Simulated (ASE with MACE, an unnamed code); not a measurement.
# A vacancy of Ru at several sites of (10-13) twin boundary in hcp Ru with 13 % Mo, 0 of 9 solute atoms at the boundaries (70 atoms), part 2 of 3

Aim: make a vacancy of Ru at several sites of (10-13) twin boundary in hcp Ru with 13 % Mo, 0 of 9 solute atoms at the boundaries (70 atoms), relax each, and compare their energies.

unnamed code; Kohn-Sham DFT, PBE, PAW (set soft_2), plane waves.

The cell: 61 Ru and 9 Mo. The cell is under 6 Å thick along one periodic direction.

So far. Step 2 (Single point at the start): The r.m.s. force at the start is 0.33 eV/Å. Step 3 (Relaxation): The relaxation converged after 13 steps, 2.97 eV below its start, with a largest force component of 0.024 eV/Å.

## Step 4: Single point at the relaxed geometry

One more single point at the end of the walk gives the fuller output and checks the residual forces.

File input.yaml:

```yaml
crystal:
  lattice:
    - [9.23556, 0.0, 0.0]
    - [2.4124, 4.88741, 0.0]
    - [0.0, 0.0, 22.29655]
  atoms:
    - { symbol: Ru, position: [0.2571, 0.05624, 0.99823] }
    - { symbol: Ru, position: [0.94246, 0.2932, 0.05172] }
    - { symbol: Ru, position: [0.48959, 0.13207, 0.05724] }
    - { symbol: Ru, position: [0.19298, 0.35458, 0.09866] }
    - { symbol: Ru, position: [0.72519, 0.20448, 0.11133] }
    - { symbol: Ru, position: [0.43171, 0.426, 0.15689] }
    [... 58 atom lines left out ...]
    - { symbol: Ru, position: [0.16262, 0.62756, 0.67543] }
    - { symbol: Ru, position: [0.70474, 0.96983, 0.66228] }
    - { symbol: Ru, position: [0.40795, 0.69286, 0.61957] }
    - { symbol: Ru, position: [0.94941, 0.53907, 0.60573] }
    - { symbol: Ru, position: [0.65607, 0.7586, 0.56043] }
    - { symbol: Ru, position: [0.19328, 0.60638, 0.55772] }
kpoints:
  mp_grid: { grid: [2, 3, 1] }
hamiltonian:
  xc: pbe
scf:
  occupations: { method: fermi_dirac, width: 0.1 }
output:
  forces: true
  stress: true
  populations: true
  dos:
    method: { smearing: { sigma: 0.08 } }
    de: 0.1
    projected:
      site_lists:
        Mo: [Mo]
        Ru: [Ru]
        lower_grain: [0, 1, 2, 3, 4, 5, 6, 7, 8, 9, 10, 11, 12, 13, 14, 15, 16, 17, 18, 35, 36, 37, 38, 39, 40, 41, 42, 43, 44, 45, 46, 47, 48, 49, 50, 51, 52, 53]
        upper_grain: [19, 20, 21, 22, 23, 24, 25, 26, 27, 28, 29, 30, 31, 32, 33, 34, 54, 55, 56, 57, 58, 59, 60, 61, 62, 63, 64, 65, 66, 67, 68, 69]
  eigenvalues: true
  write_density: true
  write_potential: true
  volumetric_format: npy
```

Run with:

```console
dft run input.yaml --threads 6 --pin off --max-ram 102400MiB --backend cuda --events-out ev --progress --plain --runs-dir out
```

Numbers of over 12 decimals in the logs are rounded to 6 here.

The program printed:

```text
[...]
GPU FFT provider: cuFFT
GPU libraries: cuBLAS 13.8.2, cuFFT 12.4.0, cuSOLVER 12.3.4
Crystal: 70 atoms, lattice volume = 1006.421 Å³
Basis set: ecut = 420 eV, 19611 PW (Γ), exchange–correlation on 128×80×300 points (8 copies of the dense FFT grid, shifted against one another)
Bands: 662, of which v1, the nominal top of the filled ones, is band 551 counted from 1 (550 counted from 0)
Symmetry: 1 space group operations
[...]
k-points: 4 of 6 (time reversal used)
[...]
GPU buffer pool allocated for 384000 grid points (all kernels)
[...]
SCF iter   1: F=—  HF=-403198.101001 eV  |F-HF|=—  |Δ(HF+E_count)|=         —  Δρ=1.20e-2  dr2=1.41e1  ethr=1.77e-3  ⟨swp⟩=5.0  Hψ=8476  notcnv=0  defer=3
[...]
SCF iter  10: F=-403198.004611 eV  HF=-403198.004611 eV  |F-HF|=6.34e-9  |Δ(HF+E_count)|=   4.71e-9  Δρ=5.07e-7  dr2=8.55e-9  ethr=9.07e-12  ⟨swp⟩=15.0  Hψ=21067  notcnv=0
SCF 1 converged in 10 iterations: F = -403198.004611 eV  dr2 = 8.55e-9
[...]
SCF converged after 10 iterations
Free energy (F): -403198.004611 eV
[...]
Internal energy: -403195.947117 eV  (E = F + TS)
E sigma→0 (E₀):  -403196.975864 eV
Entropy (-TS):   -2.057494 eV (-29.393 meV/atom)
Fermi energy:    22.040086 eV
[...]
--- Forces (eV/Å), atoms counted from 1 ---
  atom   1  Ru    -0.00001889     0.00799182    -0.01785457
  atom   2  Ru     0.00900202     0.01094700    -0.00266942
  atom   3  Ru    -0.00541546    -0.01179216     0.00626062
  atom   4  Ru    -0.00793441    -0.00846060     0.02442473
  atom   5  Ru    -0.00560421    -0.00019255     0.00652779
  atom   6  Ru     0.01114011     0.01518372    -0.00700890
  atom   7  Mo    -0.00050088     0.01355813    -0.01185252
  atom   8  Ru    -0.00514640    -0.00504955     0.00354227
  atom   9  Ru    -0.00635516     0.01976062    -0.00458089
  atom  10  Ru     0.00565503     0.00737526     0.01150055
  atom  11  Mo    -0.00418797    -0.00292396    -0.00479334
  atom  12  Mo    -0.00434142     0.00909162    -0.00448982
  atom  13  Ru    -0.00196427     0.00130278     0.00869820
  atom  14  Ru    -0.00971586    -0.00480223     0.00169782
[...]
atom  69  Ru    -0.00427573    -0.00044155     0.00107500
  atom  70  Ru     0.00064964    -0.01168482     0.00004439
  max |Σ_I F_I| component: 1.89e-6 eV/Å
--- Stress (GPa, compression-positive) ---
        0.026632       0.434568      -0.350665
        0.434568       0.786823       0.182595
       -0.350665       0.182595      -1.226593
  P = ⅓ Tr σ = -0.1377 GPa (-1.377 kbar)
--- Band table (eV) ---
[...]
--- Löwdin populations: 70 sites ---
  site symbol       q [e]
     0     Ru     15.9446
     1     Ru     15.9250
     2     Ru     15.9323
[...]
69     Ru     15.9167
  spilling = 0.005345 (of n_electrons = 1102.000000)
```

Run time: 6 s. Hardware: 1 × NVIDIA H100 80GB HBM3 with 6 threads of AMD EPYC 7R13 (Zen 3), shared host; peak memory 2.2 GiB.

That memory is the host's; the program planned 21.5 GiB on the GPU.

Read from the output:

```
free energy                             : -403198.0046 eV
free energy per atom                    : -5759.9715 eV/atom
SCF cycles                              : 10
pressure                                : -0.1377 GPa
r.m.s. force component                  : 0.00719 eV/Å
longest force                           : 0.02704 eV/Å
Fermi energy                            : 22.04 eV
levels partly filled by over 2 per cent : 100
spilling of the projection              : 0.005345
```

Löwdin charges by element and coordination (they lack the spilled electrons, 0.084 e an atom on average):

| element | coordination | atoms | mean charge (e) | spread | least | most |
| --- | --- | --- | --- | --- | --- | --- |
| Mo | all | 9 | 0.105 | 0.0073 | 0.0973 | 0.118 |
| Ru | all | 61 | 0.081 | 0.012 | 0.0506 | 0.104 |
| Ru | 9 | 4 | 0.0804 | 0.0036 | 0.075 | 0.0851 |
| Ru | 10 | 4 | 0.0763 | 0.0078 | 0.0677 | 0.0854 |
| Ru | 11 | 8 | 0.0716 | 0.0149 | 0.0506 | 0.0915 |
| Ru | 12 | 45 | 0.0832 | 0.0113 | 0.0554 | 0.104 |

By region:

| region | atoms | mean length of the force (eV/Å) |
| --- | --- | --- |
| lower grain | 38 | 0.012 |
| upper grain | 32 | 0.009 |

Density of states as counts of states in windows of 1 eV (from the Fermi level), total and the larger projections:

| from (eV) | to (eV) | total | Ru d | lower grain | upper grain | Mo d | Ru s |
| --- | --- | --- | --- | --- | --- | --- | --- |
| -14 | -8 | 0.0 | 0.0 | 0.0 | 0.0 | 0.0 | 0.0 |
| -8 | -7 | 1.2 | 0.0 | 0.6 | 0.6 | 0.0 | 1.0 |
| -7 | -6 | 6.7 | 0.5 | 3.5 | 3.2 | 0.0 | 5.4 |
| -6 | -5 | 74.2 | 53.7 | 36.9 | 37.3 | 4.9 | 13.4 |
| -5 | -4 | 91.4 | 73.4 | 50.3 | 40.9 | 7.4 | 8.3 |
| -4 | -3 | 89.5 | 75.2 | 48.4 | 40.4 | 7.7 | 4.5 |
| -3 | -2 | 102.5 | 88.6 | 54.2 | 47.2 | 7.5 | 4.2 |
| -2 | -1 | 101.8 | 84.7 | 54.2 | 45.8 | 9.5 | 4.6 |
| -1 | 0 | 73.7 | 58.5 | 40.4 | 31.4 | 8.9 | 3.7 |
| 0 | 1 | 71.4 | 60.0 | 37.5 | 32.6 | 6.7 | 2.8 |
| 1 | 2 | 85.7 | 69.9 | 44.0 | 40.1 | 10.2 | 3.4 |
| 2 | 3 | 47.9 | 23.7 | 27.4 | 18.7 | 17.1 | 4.6 |

The curve was stored every 0.10 eV, coarse against its broadening of 0.08 eV, so these counts are rough.

The stored curve holds about 541 of the 1102 electrons; the rest, give or take the few that broadening carries across the Fermi level, lie in deeper levels below its range.

The levels nearest the highest filled one (over half full), pooled over k-points and spins:

| level less the highest filled one (eV) | occupation |
| --- | --- |
| -0.0643 | 1.34 |
| -0.0481 | 1.27 |
| -0.0468 | 1.26 |
| -0.0418 | 1.24 |
| -0.0351 | 1.21 |
| 0 | 1.03 |
| 0.0092 | 0.987 |
| 0.0092 | 0.987 |
| 0.0123 | 0.972 |
| 0.0403 | 0.834 |
| 0.0467 | 0.802 |
| 0.051 | 0.782 |

Planar average of the electrostatic potential energy along the normal, with the Fermi level as zero, after a running mean with a triangular window 4 Å wide at its base:

| height (Å) | potential energy (eV) |
| --- | --- |
| 0.0 | -9.98 |
| 0.6 | -10.74 |
| 1.3 | -12.83 |
| 1.9 | -13.96 |
| 2.5 | -14.25 |
| 3.1 | -14.00 |
| 3.9 | -13.83 |
| 4.5 | -13.80 |
| 5.1 | -13.82 |
| 5.6 | -13.67 |
| 6.4 | -13.73 |
| 7.0 | -13.75 |
| 7.6 | -13.94 |
| 8.2 | -14.08 |
| 8.9 | -14.22 |
| 9.5 | -14.15 |
| 10.1 | -13.83 |
| 10.7 | -13.46 |
| 11.4 | -13.51 |
| 12.0 | -13.74 |
| 12.6 | -14.19 |
| 13.2 | -14.27 |
| 14.0 | -14.27 |
| 14.6 | -14.17 |
| 15.2 | -14.10 |
| 15.8 | -13.99 |
| 16.5 | -13.92 |
| 17.1 | -13.99 |
| 17.7 | -14.09 |
| 18.3 | -14.15 |
| 19.0 | -14.23 |
| 19.6 | -14.37 |
| 20.2 | -14.12 |
| 20.8 | -13.07 |
| 21.6 | -11.01 |
| 22.1 | -10.01 |

Electrostatic potential energy in the cb plane at fractional x = 0.704, with atoms of Ru and Mo within 0.2 Å of it. With pseudopotentials it is smooth inside the atoms' cores, unlike the true potential.

Ten even steps from '0' (-79 eV) to '9' (27 eV), each cell a mean:
```
99999999998510169984002699999999999999730027
99999877899743479986325899878999987889852258
99998522489988899999878997435899853479987789
99998300279999999999999986203799731158999999
99998411379988999999889997324799842368998899
99999865799854689997546898767999986789864468
99999999998510269984002799999999999999830037
99999999998510169983002699999999999999730027
99999877899742479986325899878999987889863358
99998522489987899998778997435799853468988889
99998300279999999999999996202699831158999999
99998511379988999999889997424799852368998899
99999865789854689997436898767899986789974468
99999999998510269984002799999999999999830037
```
Columns run along c (16.0 Å, from fractional 0.00 to 0.72 of the cell; values clipped at the 3rd and 97th percentile), rows up along b (5.5 Å). Atoms in or near the plane, at fractional coordinates: Ru at (0.11, 0.20), Ru at (0.21, 0.49), Ru at (0.34, 0.47), Ru at (0.66, 0.47), Ru at (0.11, 0.71), Ru at (0.21, 0.99), Ru at (0.34, 0.97), Ru at (0.66, 0.97).

Valence density in the cb plane at fractional x = 0.704, with atoms of Ru and Mo within 0.2 Å of it. It is the smooth field of the valence electrons, not physical close to the nuclei.

Ten even steps from '0' (0.04 × 1e0 e/Å³) to '9' (9.61 × 1e0 e/Å³), each cell a mean:
```
00499510000000000000016993000389510000000000
00245200000000000100003541000145200011000000
00000000134200013431000100000000000146410000
00000000267410015751000000000000000279720000
00000000145300013541000000000000000257510000
00133100011000001110002431000023100012100000
00488510000000000000016983000256410000000000
00499510000000000000016983000256510000000000
00255200001000000100003541000134200011100000
00011000134200002431000100000000000146410000
00000000267410015761000000000000000279720000
00000000145300013641000000000000000157510000
00134200011100001110002331000123100012100000
00489510000000000000016983000378510000000000
```
Columns run along c (16.0 Å, from fractional 0.28 to 1.00 of the cell), rows up along b (5.5 Å). Atoms in or near the plane, at fractional coordinates: Ru at (0.34, 0.47), Mo at (0.79, 0.49), Ru at (0.66, 0.47), Ru at (0.34, 0.97), Ru at (0.89, 0.71), Ru at (0.66, 0.97).

100 levels are partly filled, by over 2 % (on the run's k-points), as in a metal. Mean Löwdin charges: Mo +0.11, Ru +0.08 e (they miss 0.53 % of the electrons, so they add up to more than the cell's charge). Among metals such projection charges depend strongly on the orbitals used and are no measure of ionicity. Within 0.4 eV of the Fermi level the largest share is Ru d (83 % of the projected weight).

## Step 5: Vacancy of Ru, site Ru37

The site has 9 bonded neighbours (MoRu8) at 2.65 Å on average, in the lower grain. The change is made in the relaxed cell and the atoms are relaxed again.

File input.yaml:

```yaml
crystal:
  lattice:
    - [9.23556, 0.0, 0.0]
    - [2.4124, 4.88741, 0.0]
    - [0.0, 0.0, 22.29655]
  atoms:
    [... atom lines 1 to 33 left out ...]
    - { symbol: Ru, position: [0.65656, 0.25677, 0.56133] }
    - { symbol: Ru, position: [0.19607, 0.10292, 0.55864] }
    - { symbol: Ru, position: [0.25676, 0.55796, 0.99828] }
    - { symbol: Ru, position: [0.48692, 0.63479, 0.05758] }
    - { symbol: Ru, position: [0.19292, 0.8547, 0.09844] }
    - { symbol: Ru, position: [0.72545, 0.70539, 0.11094] }
    - { symbol: Ru, position: [0.43137, 0.92525, 0.15856] }
    [... atom lines 41 to 69 left out ...]
kpoints:
  mp_grid: { grid: [2, 3, 1] }
hamiltonian:
  xc: pbe
scf:
  occupations: { method: fermi_dirac, width: 0.1 }
output:
  forces: true
  eigenvalues: true
relax:
  f_tol: 0.05
  max_steps: 90
```

The program printed:

```text
[...]
GPU FFT provider: cuFFT
GPU libraries: cuBLAS 13.8.2, cuFFT 12.4.0, cuSOLVER 12.3.4
Crystal: 69 atoms, lattice volume = 1006.421 Å³
Basis set: ecut = 420 eV, 19611 PW (Γ), exchange–correlation on 128×80×300 points (8 copies of the dense FFT grid, shifted against one another)
Bands: 652, of which v1, the nominal top of the filled ones, is band 543 counted from 1 (542 counted from 0)
Symmetry: 1 space group operations
[...]
k-points: 4 of 6 (time reversal used)
[...]
GPU buffer pool allocated for 384000 grid points (all kernels)
[...]
SCF iter   1: F=—  HF=-397317.429408 eV  |F-HF|=—  |Δ(HF+E_count)|=         —  Δρ=1.36e-2  dr2=2.97e1  ethr=1.77e-3  ⟨swp⟩=5.0  Hψ=8266  notcnv=0  defer=3
[...]
SCF iter   5: F=—  HF=-397317.235932 eV  |F-HF|=—  |Δ(HF+E_count)|=   3.03e-3  Δρ=9.93e-5  dr2=8.23e-4  ethr=1.93e-6  ⟨swp⟩=2.0  Hψ=3433  notcnv=0  defer=3
SCF iter   6: F=-397317.235871 eV  HF=-397317.235898 eV  |F-HF|=2.64e-5  |Δ(HF+E_count)|=   3.40e-5  Δρ=4.07e-5  dr2=4.05e-5  ethr=5.76e-9  ⟨swp⟩=7.0  Hψ=10825  notcnv=0
SCF 1 converged in 6 iterations: F = -397317.235871 eV  dr2 = 4.05e-5
[...]
relax step   1: F+E_penalty+E_count = -397317.23587121 eV  Δ(F+E_penalty+E_count) = +0.000e0 eV  max|allowed force component| = 8.646e-1 eV/Å  Δτ_max = 0.0000 Å  (6 SCF iters, dr2 threshold 6.25e-5 eV, accepted)
[...]
relax step   2: F+E_penalty+E_count = -397317.41753167 eV  Δ(F+E_penalty+E_count) = -1.817e-1 eV  max|allowed force component| = 3.852e-1 eV/Å  Δτ_max = 0.1784 Å  (6 SCF iters, dr2 threshold 4.67e-5 eV, accepted)
[...]
relax step   3: F+E_penalty+E_count = -397317.46268528 eV  Δ(F+E_penalty+E_count) = -4.515e-2 eV  max|allowed force component| = 9.729e-2 eV/Å  Δτ_max = 0.0359 Å  (7 SCF iters, dr2 threshold 9.27e-6 eV, accepted)
[...]
relax step   4: F+E_penalty+E_count = -397317.45709215 eV  Δ(F+E_penalty+E_count) = +5.593e-3 eV  max|allowed force component| = 1.461e-1 eV/Å  Δτ_max = 0.1123 Å  (8 SCF iters, rejected (line search))
[...]
relax step   5: F+E_penalty+E_count = -397317.47000356 eV  Δ(F+E_penalty+E_count) = -7.318e-3 eV  max|allowed force component| = 2.565e-2 eV/Å  Δτ_max = 0.0556 Å  (8 SCF iters, accepted)
SCF converged after 8 iterations
Free energy (F): -397317.470004 eV
[...]
Internal energy: -397315.330245 eV  (E = F + TS)
E sigma→0 (E₀):  -397316.400124 eV
Entropy (-TS):   -2.139759 eV (-31.011 meV/atom)
Fermi energy:    21.653032 eV
[...]
Σ components = -397317.470004   (vs F -397317.470004, Δ=0.00e0)
--- Forces (eV/Å), atoms counted from 1 ---
  atom   1  Ru    -0.00408227     0.00058271    -0.00625801
  atom   2  Ru    -0.00600794     0.01284573     0.00509255
  atom   3  Ru     0.01473507    -0.00988585    -0.00438915
  atom   4  Ru     0.00619181    -0.00429590    -0.01048575
[...]
atom  69  Ru     0.00136091    -0.00006094     0.00211454
  max |Σ_I F_I| component: 1.18e-5 eV/Å
--- Band table (eV) ---
[...]
--- Relaxed structure (5 steps of the walk, 4 accepted, 0 SCFs on fresh bases) ---
  F+E_penalty+E_count = -397317.47000356 eV   max|allowed force component| = 2.565e-2 eV/Å
  atoms:
    - { symbol: Ru, position: [0.253096, 0.059251, 0.999763] }
    - { symbol: Ru, position: [0.936426, 0.313302, 0.052354] }
    - { symbol: Ru, position: [0.495832, 0.128385, 0.055844] }
    - { symbol: Ru, position: [0.197770, 0.351123, 0.099373] }
[...]
- { symbol: Ru, position: [0.193101, 0.604846, 0.557825] }
```

The job ended after 15 s (1 × NVIDIA H100 80GB HBM3 with 6 threads; peak memory 1.6 GiB; 38 s of CPU time).

That memory is the host's; the program planned 21 GiB on the GPU.

The relaxation converged after 5 steps, 0.234 eV below its start, with a largest force component of 0.026 eV/Å.

The surroundings of the place of the removed atom, after relaxation: 14 atoms, nearest first, with positions taken from that point. Atoms keep their numbers of the cell before the removal, where the removed atom was number 37.

| atom | x | y | z | distance (Å) | bonds |
| --- | --- | --- | --- | --- | --- |
| Ru55 | 0.05 | -0.02 | -2.24 | 2.24 | 8 |
| Mo42 | 0.25 | -0.12 | 2.41 | 2.43 | 11 |
| Ru40 | -2.19 | -0.36 | 1.32 | 2.58 | 10 |
| Ru5 | -1.00 | 1.99 | 1.33 | 2.59 | 10 |
| Ru2 | -1.21 | -2.33 | 0.02 | 2.63 | 7 |
| Ru39 | 2.49 | 0.32 | 1.05 | 2.72 | 11 |
| Ru4 | 1.29 | -2.15 | 1.07 | 2.72 | 11 |
| Ru2 | 1.20 | 2.55 | 0.02 | 2.82 | 7 |
| Ru36 | 2.30 | -1.12 | -1.19 | 2.82 | 11 |
| Ru20 | 1.20 | 2.43 | -2.33 | 3.58 | 9 |
| Ru20 | -1.21 | -2.45 | -2.33 | 3.59 | 9 |
| Ru3 | -3.32 | 1.65 | 0.10 | 3.71 | 10 |
| Mo7 | 1.48 | 2.30 | 2.59 | 3.77 | 12 |
| Mo7 | -0.93 | -2.59 | 2.59 | 3.77 | 12 |

The column of bonds counts only the pairs Ru-Ru within 3.23 Å, Ru-Mo within 3.23 Å, Mo-Mo within 3.23 Å; other neighbours, such as metal atoms beside each other in a compound, aren't counted, and periodic images can show an atom twice.

The largest move is 0.18 Å, by Mo42.

## Step 6: Vacancy of Ru, site Ru61

The site has 12 bonded neighbours (Mo4Ru8) at 2.72 Å on average, in the upper grain. 

Input and log are left out; they have the form of those shown for this kind of step.

Wall time 17 s (1 × NVIDIA H100 80GB HBM3 with 6 threads of AMD EPYC 7R13 (Zen 3), shared host); peak memory 1.6 GiB; 40 s of CPU time.

That memory is the host's; the program planned 21 GiB on the GPU.

The relaxation converged after 5 steps, 0.115 eV below its start, with a largest force component of 0.023 eV/Å.

The surroundings of the place of the removed atom, after relaxation: 12 atoms, nearest first, with positions taken from that point. Atoms keep their numbers of the cell before the removal, where the removed atom was number 61.

| atom | x | y | z | distance (Å) | bonds |
| --- | --- | --- | --- | --- | --- |
| Ru60 | 2.15 | -1.08 | 0.97 | 2.59 | 11 |
| Ru23 | 0.98 | 1.01 | 2.23 | 2.64 | 10 |
| Ru29 | -1.00 | 1.99 | -1.47 | 2.67 | 11 |
| Mo64 | -2.20 | -0.38 | -1.48 | 2.68 | 11 |
| Ru58 | -0.21 | -1.40 | 2.28 | 2.69 | 10 |
| Mo26 | -1.20 | -2.42 | 0.10 | 2.70 | 10 |
| Ru24 | -1.20 | 2.10 | 1.21 | 2.71 | 11 |
| Mo28 | 2.37 | 0.29 | -1.30 | 2.72 | 11 |
| Ru59 | -2.41 | -0.34 | 1.22 | 2.72 | 11 |
| Ru63 | 1.19 | -2.11 | -1.30 | 2.75 | 11 |
| Mo26 | 1.21 | 2.47 | 0.10 | 2.75 | 10 |
| Ru66 | 0.17 | -0.10 | -2.76 | 2.77 | 11 |

The column of bonds counts only the pairs Ru-Ru within 3.18 Å, Ru-Mo within 3.18 Å, Mo-Mo within 3.18 Å; other neighbours, such as metal atoms beside each other in a compound, aren't counted, and periodic images can show an atom twice.

The largest move is 0.06 Å, by Ru23.

## Step 7: Vacancy of Ru, site Ru66

The site has 12 bonded neighbours (Mo2Ru10) at 2.71 Å on average, in the upper grain. 

Input and log are left out; they have the form of those shown for this kind of step.

Run time: 14 s. Hardware: 1 × NVIDIA H100 80GB HBM3 with 6 threads of AMD EPYC 7R13 (Zen 3), shared host; peak memory 1.6 GiB.

That memory is the host's; the program planned 21 GiB on the GPU.

The relaxation converged after 4 steps, 0.164 eV below its start, with a largest force component of 0.038 eV/Å.

The surroundings of the place of the removed atom, after relaxation: 12 atoms, nearest first, with positions taken from that point. Atoms keep their numbers of the cell before the removal, where the removed atom was number 66.

| atom | x | y | z | distance (Å) | bonds |
| --- | --- | --- | --- | --- | --- |
| Mo28 | 2.12 | 0.37 | 1.39 | 2.57 | 11 |
| Ru32 | -2.13 | 1.08 | -0.99 | 2.58 | 11 |
| Ru69 | -0.93 | -0.98 | -2.25 | 2.63 | 11 |
| Ru63 | 0.98 | -1.96 | 1.44 | 2.63 | 11 |
| Ru34 | 0.23 | 1.35 | -2.25 | 2.64 | 11 |
| Mo64 | -2.37 | -0.27 | 1.23 | 2.68 | 11 |
| Ru31 | -1.20 | -2.44 | -0.02 | 2.72 | 10 |
| Ru31 | 1.22 | 2.45 | -0.02 | 2.73 | 10 |
| Ru68 | 1.22 | -2.10 | -1.25 | 2.74 | 11 |
| Ru29 | -1.20 | 2.13 | 1.29 | 2.76 | 11 |
| Ru33 | 2.45 | 0.32 | -1.29 | 2.78 | 11 |
| Ru61 | -0.18 | 0.10 | 2.78 | 2.79 | 11 |

The column of bonds counts only the pairs Ru-Ru within 3.18 Å, Ru-Mo within 3.18 Å, Mo-Mo within 3.18 Å; other neighbours, such as metal atoms beside each other in a compound, aren't counted, and periodic images can show an atom twice.

The largest move is 0.11 Å, by Mo28.

## Step 8: Vacancy of Ru, site Ru67

The site has 12 bonded neighbours (MoRu11) at 2.69 Å on average, in the upper grain. 

Input and log are left out; they have the form of those shown for this kind of step.

It took 17 s on 1 × NVIDIA H100 80GB HBM3 with 6 threads of AMD EPYC 7R13 (Zen 3), shared host; peak memory 1.6 GiB.

That memory is the host's; the program planned 21 GiB on the GPU.

The relaxation converged after 5 steps, 0.296 eV below its start, with a largest force component of 0.029 eV/Å.

The surroundings of the place of the removed atom, after relaxation: 12 atoms, nearest first, with positions taken from that point. Atoms keep their numbers of the cell before the removal, where the removed atom was number 67.

| atom | x | y | z | distance (Å) | bonds |
| --- | --- | --- | --- | --- | --- |
| Ru35 | -0.94 | 1.87 | -1.30 | 2.47 | 10 |
| Mo64 | 0.95 | 0.96 | 2.11 | 2.51 | 11 |
| Ru70 | -2.12 | -0.32 | -1.36 | 2.54 | 10 |
| Ru31 | 2.15 | -1.04 | 0.97 | 2.58 | 11 |
| Ru29 | -0.19 | -1.37 | 2.23 | 2.62 | 11 |
| Ru54 | 0.18 | -0.09 | -2.63 | 2.64 | 11 |
| Ru32 | -1.18 | -2.37 | -0.03 | 2.65 | 10 |
| Ru65 | -2.43 | -0.31 | 1.24 | 2.75 | 11 |
| Ru30 | -1.24 | 2.17 | 1.23 | 2.78 | 11 |
| Ru34 | 1.27 | -2.12 | -1.30 | 2.79 | 11 |
| Ru69 | 2.45 | 0.30 | -1.32 | 2.80 | 11 |
| Ru32 | 1.23 | 2.51 | -0.03 | 2.80 | 10 |

The column of bonds counts only the pairs Ru-Ru within 3.23 Å, Ru-Mo within 3.23 Å, Mo-Mo within 3.23 Å; other neighbours, such as metal atoms beside each other in a compound, aren't counted, and periodic images can show an atom twice.

The largest move is 0.15 Å, by Ru35.

[end of part 2 of 3]

[Logs are printed without paths, hosts, clocks, repeated set-up lines and the standing remarks that a program may print on its own settings, such as how far it seeks lower states.]

[Hosts, paths, dates, database ids (printed as entryN), source tags and the programs' standing remarks are cut or masked in the printed files.]
